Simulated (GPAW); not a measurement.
## STM contrast on MoSi2N4 monolayer

Wanted: filled- and empty-state images of MoSi2N4 monolayer, with its work function.

Program: GPAW 26.7.0. Level of theory: GPAW, PAW setups; layer in a repeated cell with vacuum, relaxation of atoms and in-plane cell, in the first sound run; inputs show where later runs differ. Results are calculated unless marked as measured.

### 1. Starting point

The cell holds 7 atoms: 4 N, 2 Si and 1 Mo. Its edges and angles: a = 2.920 Å, b = 2.920 Å, c = 20.862 Å, α = 90.0°, β = 90.0°, γ = 120.0°. Vacuum lies along c.

### 2. Relaxing the atoms

The atoms are relaxed first, since the surface dipole, and with it the work function, follows the positions of the outer layers.

run.py reads:

```python
import json
import numpy as np
from ase import Atoms
from ase.filters import FrechetCellFilter
from ase.optimize import BFGS
from gpaw import GPAW, PW

slab = Atoms(
    ['N', 'Si', 'N', 'Mo', 'N', 'Si', 'N'],
    positions=[
        [0.00000, 0.00000, 7.00000],
        [-0.00000, 1.68586, 7.46943],
        [-0.00000, 1.68586, 9.21943],
        [0.00000, 0.00000, 10.43090],
        [-0.00000, 1.68586, 11.64236],
        [-0.00000, 1.68586, 13.39236],
        [0.00000, 0.00000, 13.86179]],
    cell=[[2.92, 0.0, 0.0], [-1.46, 2.52879, 0.0], [0.0, 0.0, 20.8618]],
    pbc=[True, True, True])

slab.calc = GPAW(mode=PW(600), xc='PBE', kpts={'size': (12, 12, 1), 'gamma': True},
                 occupations={'name': 'fermi-dirac', 'width': 0.05}, nbands='200%',
                 convergence={'density': 1e-05}, maxiter=200,
                 symmetry={'tolerance': 1e-3}, txt='slab.txt')
result = {}
# The in-plane cell is free; stress needs a cell that repeats along all three vectors
path = []
opt = BFGS(FrechetCellFilter(slab, mask=[1, 1, 0, 0, 0, 1]), maxstep=0.2)
opt.attach(lambda: path.append((slab.get_potential_energy(), slab.positions.tolist(), slab.get_forces().tolist())))
result['relaxed'] = bool(opt.run(fmax=0.02, steps=45))
result['path'] = path
result['cell'] = slab.cell.tolist()
print('in-plane lattice', slab.cell.cellpar().round(4)[[0, 1, 5]])
energy = slab.get_potential_energy()
fermi = slab.calc.get_fermi_level()
v = slab.calc.get_electrostatic_potential().mean((0, 1)) - fermi
n = slab.calc.get_pseudo_density().mean((0, 1))
L = slab.cell[2, 2]
z = np.arange(len(v)) * L / len(v)
low, high = slab.positions[:, 2].min(), slab.positions[:, 2].max()
below, above = np.interp([low - 4.8, high + 4.8], z, v)
slopes = [np.interp(x, z, np.gradient(v, z)) for x in (low - 4.8, high + 4.8)]
eps = np.array([[slab.calc.get_eigenvalues(k, s) for k in range(len(slab.calc.get_ibz_k_points()))]
                for s in range(slab.calc.get_number_of_spins())]) - fermi
top, bottom = eps[eps < 0].max(), eps[eps > 0].min()
dipole = slab.get_dipole_moment()[2]
print(f'energy {energy:.4f} eV, Fermi level {fermi:.4f} eV, dipole {dipole:.5f} e A')
print(f'potential 4.8 A off the faces, from the Fermi level: lower {below:.4f} eV, upper {above:.4f} eV')
print(f'slope of the potential there: lower {slopes[0]:.5f}, upper {slopes[1]:.5f} eV/A')
print(f'nearest levels on the mesh: {top:.4f} and {bottom:.4f} eV')
print('magnetic moment', round(slab.get_magnetic_moment(), 3))
result.update(energy=energy, fermi=fermi, dipole=dipole, below=below, above=above, slopes=slopes, edges=[top, bottom],
              z=z.tolist(), v=v.tolist(), n=n.tolist(), positions=slab.positions.tolist(),
              forces=slab.get_forces(apply_constraint=False).tolist(), moments=slab.get_magnetic_moments().tolist())
json.dump(result, open('result.json', 'w'))
```

Command:

```
OMP_NUM_THREADS=1 OPENBLAS_NUM_THREADS=1 python run.py
```

What it wrote:

```text
Step          Energy          fmax
BFGS:    0      -61.056318        0.919512
BFGS:    1      -61.082539        0.665716
BFGS:    2      -61.112458        0.802002
BFGS:    3      -61.126555        0.943552
BFGS:    4      -61.127682        0.597016
BFGS:    5      -61.121383        0.177576
BFGS:    6      -61.120398        0.090257
BFGS:    7      -61.122711        0.034598
BFGS:    8      -61.123548        0.013083
in-plane lattice [  2.874   2.874 120.   ]
energy -61.1235 eV, Fermi level 2.5534 eV, dipole -0.00015 e A
potential 4.8 A off the faces, from the Fermi level: lower 4.6018 eV, upper 4.6025 eV
slope of the potential there: lower -0.00064, upper 0.00030 eV/A
nearest levels on the mesh: -1.0548 and 1.1094 eV
magnetic moment 0.0
```

It took 12 min on 1 thread of Arm Neoverse V2, shared host; peak memory 0.41 GiB.

Numbers from this step:

| Property | Result |
| --- | --- |
| dipole along the normal | -1.48e-4 e·Å |
| levels nearest the Fermi level on the mesh | -1.055, 1.109 eV from the Fermi level |

The electrostatic potential energy of an electron (without an applied field's), less the Fermi level, planar mean oscillates, so the rows of the table below give means over windows of 1.04 Å about each position, cut where the curve ends. Its maxima inside the range that stand out by 2 % of the span (Å: eV): 8.5: -0.827, 9.6: -8.58, 11.3: -8.58, 12.3: -0.827. Its minima: 7.0: -24.0, 9.2: -13.8, 10.4: -29.3, 11.6: -13.8, 13.9: -24.0.

The electrostatic potential energy of an electron (without an applied field's), less the Fermi level, planar mean by z; means over each step:

| z (Å) | electrostatic potential energy of an electron (without an applied field's), less the Fermi level, planar mean (eV) |
| --- | --- |
| 0.52 | 4.60 |
| 1.56 | 4.60 |
| 2.60 | 4.60 |
| 3.64 | 4.60 |
| 4.68 | 4.56 |
| 5.72 | 3.23 |
| 6.76 | -15.5 |
| 7.80 | -12.8 |
| 8.84 | -6.37 |
| 9.88 | -16.3 |
| 10.92 | -17.3 |
| 11.96 | -6.91 |
| 13.00 | -11.6 |
| 14.04 | -16.8 |
| 15.08 | 2.91 |
| 16.12 | 4.55 |
| 17.16 | 4.60 |
| 18.20 | 4.60 |
| 19.24 | 4.60 |
| 20.28 | 4.60 |

Pseudo valence density, planar mean against z:

| z (Å) | pseudo valence density, planar mean (e/Å³) |
| --- | --- |
| 4 | 1.8e-4 |
| 5 | 0.00477 |
| 6 | 0.143 |
| 7 | 0.888 |
| 8 | 0.252 |
| 9 | 0.701 |
| 10 | 1.00 |
| 11 | 0.776 |
| 12 | 0.610 |
| 13 | 0.278 |
| 14 | 0.885 |
| 15 | 0.0885 |
| 16 | 0.00292 |
| 17 | 1.1e-4 |

The relaxation lowered the energy of the cell by 0.0672 eV (energies extrapolated to zero smearing; the optimiser's log prints free energies). The largest force left on a free atom is 0.011 eV/Å.

### 3. Plane waves, PBE

The work function is the vacuum plateau of the electrostatic potential less the Fermi level; a dipole layer lets the two faces have plateaus of their own.

This step: GPAW, PAW setups; slab in vacuum (GPAW 26.7.0).

The cell differs from the one that the last finished run ended in (c 20.862 → 21.133 Å).

run.py reads:

```python
import json
import numpy as np
from ase import Atoms
from ase.dft.stm import STM
from gpaw import GPAW, PW

slab = Atoms(
    ['N', 'Si', 'N', 'Mo', 'N', 'Si', 'N'],
    positions=[
        [0.00000, 0.00000, 7.00000],
        [-0.00000, 1.65931, 7.54247],
        [-0.00000, 1.65931, 9.30486],
        [0.00000, -0.00000, 10.56666],
        [-0.00000, 1.65931, 11.82846],
        [-0.00000, 1.65931, 13.59085],
        [-0.00000, -0.00000, 14.13332]],
    cell=[[2.87402, -0.0, 0.0], [-1.43701, 2.48897, 0.0], [0.0, 0.0, 21.1333]],
    pbc=[True, True, False])

slab.calc = GPAW(mode=PW(500), xc='PBE', kpts={'size': (12, 12, 1), 'gamma': True},
                 occupations={'name': 'fermi-dirac', 'width': 0.05}, nbands='200%',
                 convergence={'density': 1e-05}, maxiter=200,
                 poissonsolver={'dipolelayer': 'xy'},
                 symmetry={'tolerance': 1e-3}, txt='slab.txt')
result = {}
energy = slab.get_potential_energy()
fermi = slab.calc.get_fermi_level()
v = slab.calc.get_electrostatic_potential().mean((0, 1)) - fermi
n = slab.calc.get_pseudo_density().mean((0, 1))
L = slab.cell[2, 2]
z = np.arange(len(v)) * L / len(v)
low, high = slab.positions[:, 2].min(), slab.positions[:, 2].max()
below, above = np.interp([low - 4.8, high + 4.8], z, v)
slopes = [np.interp(x, z, np.gradient(v, z)) for x in (low - 4.8, high + 4.8)]
eps = np.array([[slab.calc.get_eigenvalues(k, s) for k in range(len(slab.calc.get_ibz_k_points()))]
                for s in range(slab.calc.get_number_of_spins())]) - fermi
top, bottom = eps[eps < 0].max(), eps[eps > 0].min()
dipole = slab.get_dipole_moment()[2]
print(f'energy {energy:.4f} eV, Fermi level {fermi:.4f} eV, dipole {dipole:.5f} e A')
print(f'potential 4.8 A off the faces, from the Fermi level: lower {below:.4f} eV, upper {above:.4f} eV')
print(f'slope of the potential there: lower {slopes[0]:.5f}, upper {slopes[1]:.5f} eV/A')
print(f'nearest levels on the mesh: {top:.4f} and {bottom:.4f} eV')
print('magnetic moment', round(slab.get_magnetic_moment(), 3))
result.update(energy=energy, fermi=fermi, dipole=dipole, below=below, above=above, slopes=slopes, edges=[top, bottom],
              z=z.tolist(), v=v.tolist(), n=n.tolist(), positions=slab.positions.tolist(),
              forces=slab.get_forces(apply_constraint=False).tolist(), moments=slab.get_magnetic_moments().tolist())

# Images need the states of the whole zone, up to time reversal
slab.calc = slab.calc.fixed_density(symmetry={'point_group': False}, txt='states.txt', nbands='290%',
                                    convergence={'bands': 'CBM+1.3'})
stm = STM(slab)
result['stm'] = []
for bias in [-1.0, 1.0]:
    height = high + 3.0
    current = stm.get_averaged_current(bias, height)
    x, y, h = stm.scan(bias, current)
    i, f = divmod(height / L * stm.ldos.shape[2], 1)
    I = abs((1 - f) * stm.ldos[:, :, int(i)] + f * stm.ldos[:, :, int(i) + 1])
    print(f'bias {bias} V: mean current at 3.0 A {current:.4e}, corrugation {np.ptp(h):.4f} A')
    result['stm'].append(dict(bias=bias, current=current, h=(h - high).tolist(), I=I.tolist()))
json.dump(result, open('result.json', 'w'))
```

What it wrote:

```text
energy -59.3837 eV, Fermi level 2.6102 eV, dipole 0.00035 e A
potential 4.8 A off the faces, from the Fermi level: lower 4.4636 eV, upper 4.4545 eV
slope of the potential there: lower -0.00101, upper 0.00101 eV/A
nearest levels on the mesh: -1.1783 and 0.9900 eV
magnetic moment 0.0
bias -1.0 V: mean current at 3.0 A 0.0000e+00, corrugation 0.0000 A
bias 1.0 V: mean current at 3.0 A 2.0170e-10, corrugation 20.9829 A
```

The job ended after 3.3 min (1 thread; peak memory 0.66 GiB).

This step gave:

```
dipole along the normal                    : 3.54e-4 e·Å
levels nearest the Fermi level on the mesh : -1.178, 0.9900 eV from the Fermi level
upper work function                        : 4.455 eV
lower work function                        : 4.464 eV
upper ionisation energy                    : 5.633 eV
```

The electrostatic potential energy of an electron (without an applied field's), less the Fermi level, planar mean oscillates, so the rows of the table below give means over windows of 1.04 Å about each position, cut where the curve ends. Its maxima inside the range that stand out by 2 % of the span (Å: eV): 8.7: -1.01, 9.7: -8.70, 11.4: -8.70, 12.5: -1.01. Its minima: 7.2: -24.2, 9.3: -14.0, 10.6: -29.4, 11.8: -14.0, 14.0: -24.2.

The electrostatic potential energy of an electron (without an applied field's), less the Fermi level, planar mean by z; means over each step:

| z (Å) | electrostatic potential energy of an electron (without an applied field's), less the Fermi level, planar mean (eV) |
| --- | --- |
| 0.52 | 4.46 |
| 1.56 | 4.46 |
| 2.60 | 4.46 |
| 3.64 | 4.46 |
| 4.68 | 4.43 |
| 5.72 | 3.59 |
| 6.76 | -12.5 |
| 7.80 | -15.7 |
| 8.84 | -5.23 |
| 9.88 | -14.4 |
| 10.92 | -19.9 |
| 11.96 | -8.16 |
| 13.00 | -9.00 |
| 14.04 | -19.4 |
| 15.08 | 1.78 |
| 16.12 | 4.37 |
| 17.16 | 4.45 |
| 18.20 | 4.45 |
| 19.24 | 4.45 |
| 20.28 | 4.46 |

The pseudo valence density, planar mean by z:

| z (Å) | pseudo valence density, planar mean (e/Å³) |
| --- | --- |
| 0.00 | 0 |
| 0.57 | 0 |
| 1.13 | 0 |
| 1.70 | 2.2e-6 |
| 2.26 | 2.0e-6 |
| 2.83 | 5.7e-6 |
| 3.40 | 1.9e-5 |
| 3.96 | 1.1e-4 |
| 4.53 | 6.5e-4 |
| 5.09 | 0.00411 |
| 5.66 | 0.0273 |
| 6.23 | 0.186 |
| 6.79 | 0.785 |
| 7.36 | 0.740 |
| 7.92 | 0.296 |
| 8.49 | 0.277 |
| 9.06 | 0.657 |
| 9.62 | 0.760 |
| 10.19 | 1.10 |
| 10.76 | 1.66 |
| 11.32 | 0.689 |
| 11.89 | 0.753 |
| 12.45 | 0.353 |
| 13.02 | 0.254 |
| 13.59 | 0.519 |
| 14.15 | 0.886 |
| 14.72 | 0.336 |
| 15.28 | 0.0515 |
| 15.85 | 0.00754 |
| 16.42 | 0.00116 |
| 16.98 | 1.8e-4 |
| 17.55 | 3.2e-5 |
| 18.11 | 6.4e-6 |
| 18.68 | 3.2e-6 |
| 19.25 | 0 |
| 19.81 | 2.0e-6 |
| 20.38 | 0 |
| 20.94 | 0 |

Force by atom:

| atom | x (eV/Å) | y (eV/Å) | z (eV/Å) | size |
| --- | --- | --- | --- | --- |
| N1 | 0.000 | 0.000 | -0.169 | 0.169 |
| Si2 | 0.000 | 0.000 | 0.032 | 0.032 |
| N3 | 0.000 | 0.000 | 0.032 | 0.032 |
| Mo4 | 0.000 | 0.000 | 0.000 | 0.000 |
| N5 | 0.000 | 0.000 | -0.032 | 0.032 |
| Si6 | 0.000 | 0.000 | -0.032 | 0.032 |
| N7 | 0.000 | 0.000 | 0.169 | 0.169 |

The layer is gapped, so the Fermi level lies somewhere inside the gap, set by smearing and numerics, and these work functions are no property of the material; the band edges below the vacuum level are. The potential is flat to 0.001 eV/Å where it is read, so the vacuum is wide enough. At -1 and 1 V the search found no usable constant-current contour near the set height, so the printed corrugation is no image; it is left out.

### 4. Outcome

```yaml
work_function_upper_and_lower_face_fermi_level_placed_in_the_gap_by_the_smearing: 4.455 and 4.464 eV
ionisation_energy_from_the_upper_face_highest_filled_level_on_the_mesh: 5.63 eV
electron_affinity_from_the_upper_face_lowest_empty_kohn_sham_level_on_the_mesh: 3.46 eV
dipole_along_the_normal: 3.5e-4 e Å
```

What this shows: With plane waves and PBE the ionisation energy from the upper face is 5.63 eV and the Kohn-Sham electron affinity 3.46 eV. The levels nearest the Fermi level on the mesh lie 2.17 eV apart, so the slab is gapped there: the smearing puts the Fermi level inside the gap, and from either face the ionisation energy is the work function plus 1.2 eV. Both are Kohn-Sham levels on the mesh, and semilocal gaps are too small, so the affinity tends to come out too large and the ionisation energy too small. The small printed dipole stands for a step of -9.0 meV from the lower to the upper face, and the probes find -9.1 meV; values this small are near the numerical noise of both. The layer's cell and atoms come from the relaxation; spin-orbit coupling and temperature are left out.

[Logs are printed without paths, hosts, clocks, repeated set-up lines and the standing remarks that a program may print on its own settings, such as how far it seeks lower states.]

[Hosts, paths, dates, database ids (printed as entryN), source tags and the programs' standing remarks are cut or masked in the printed files.]
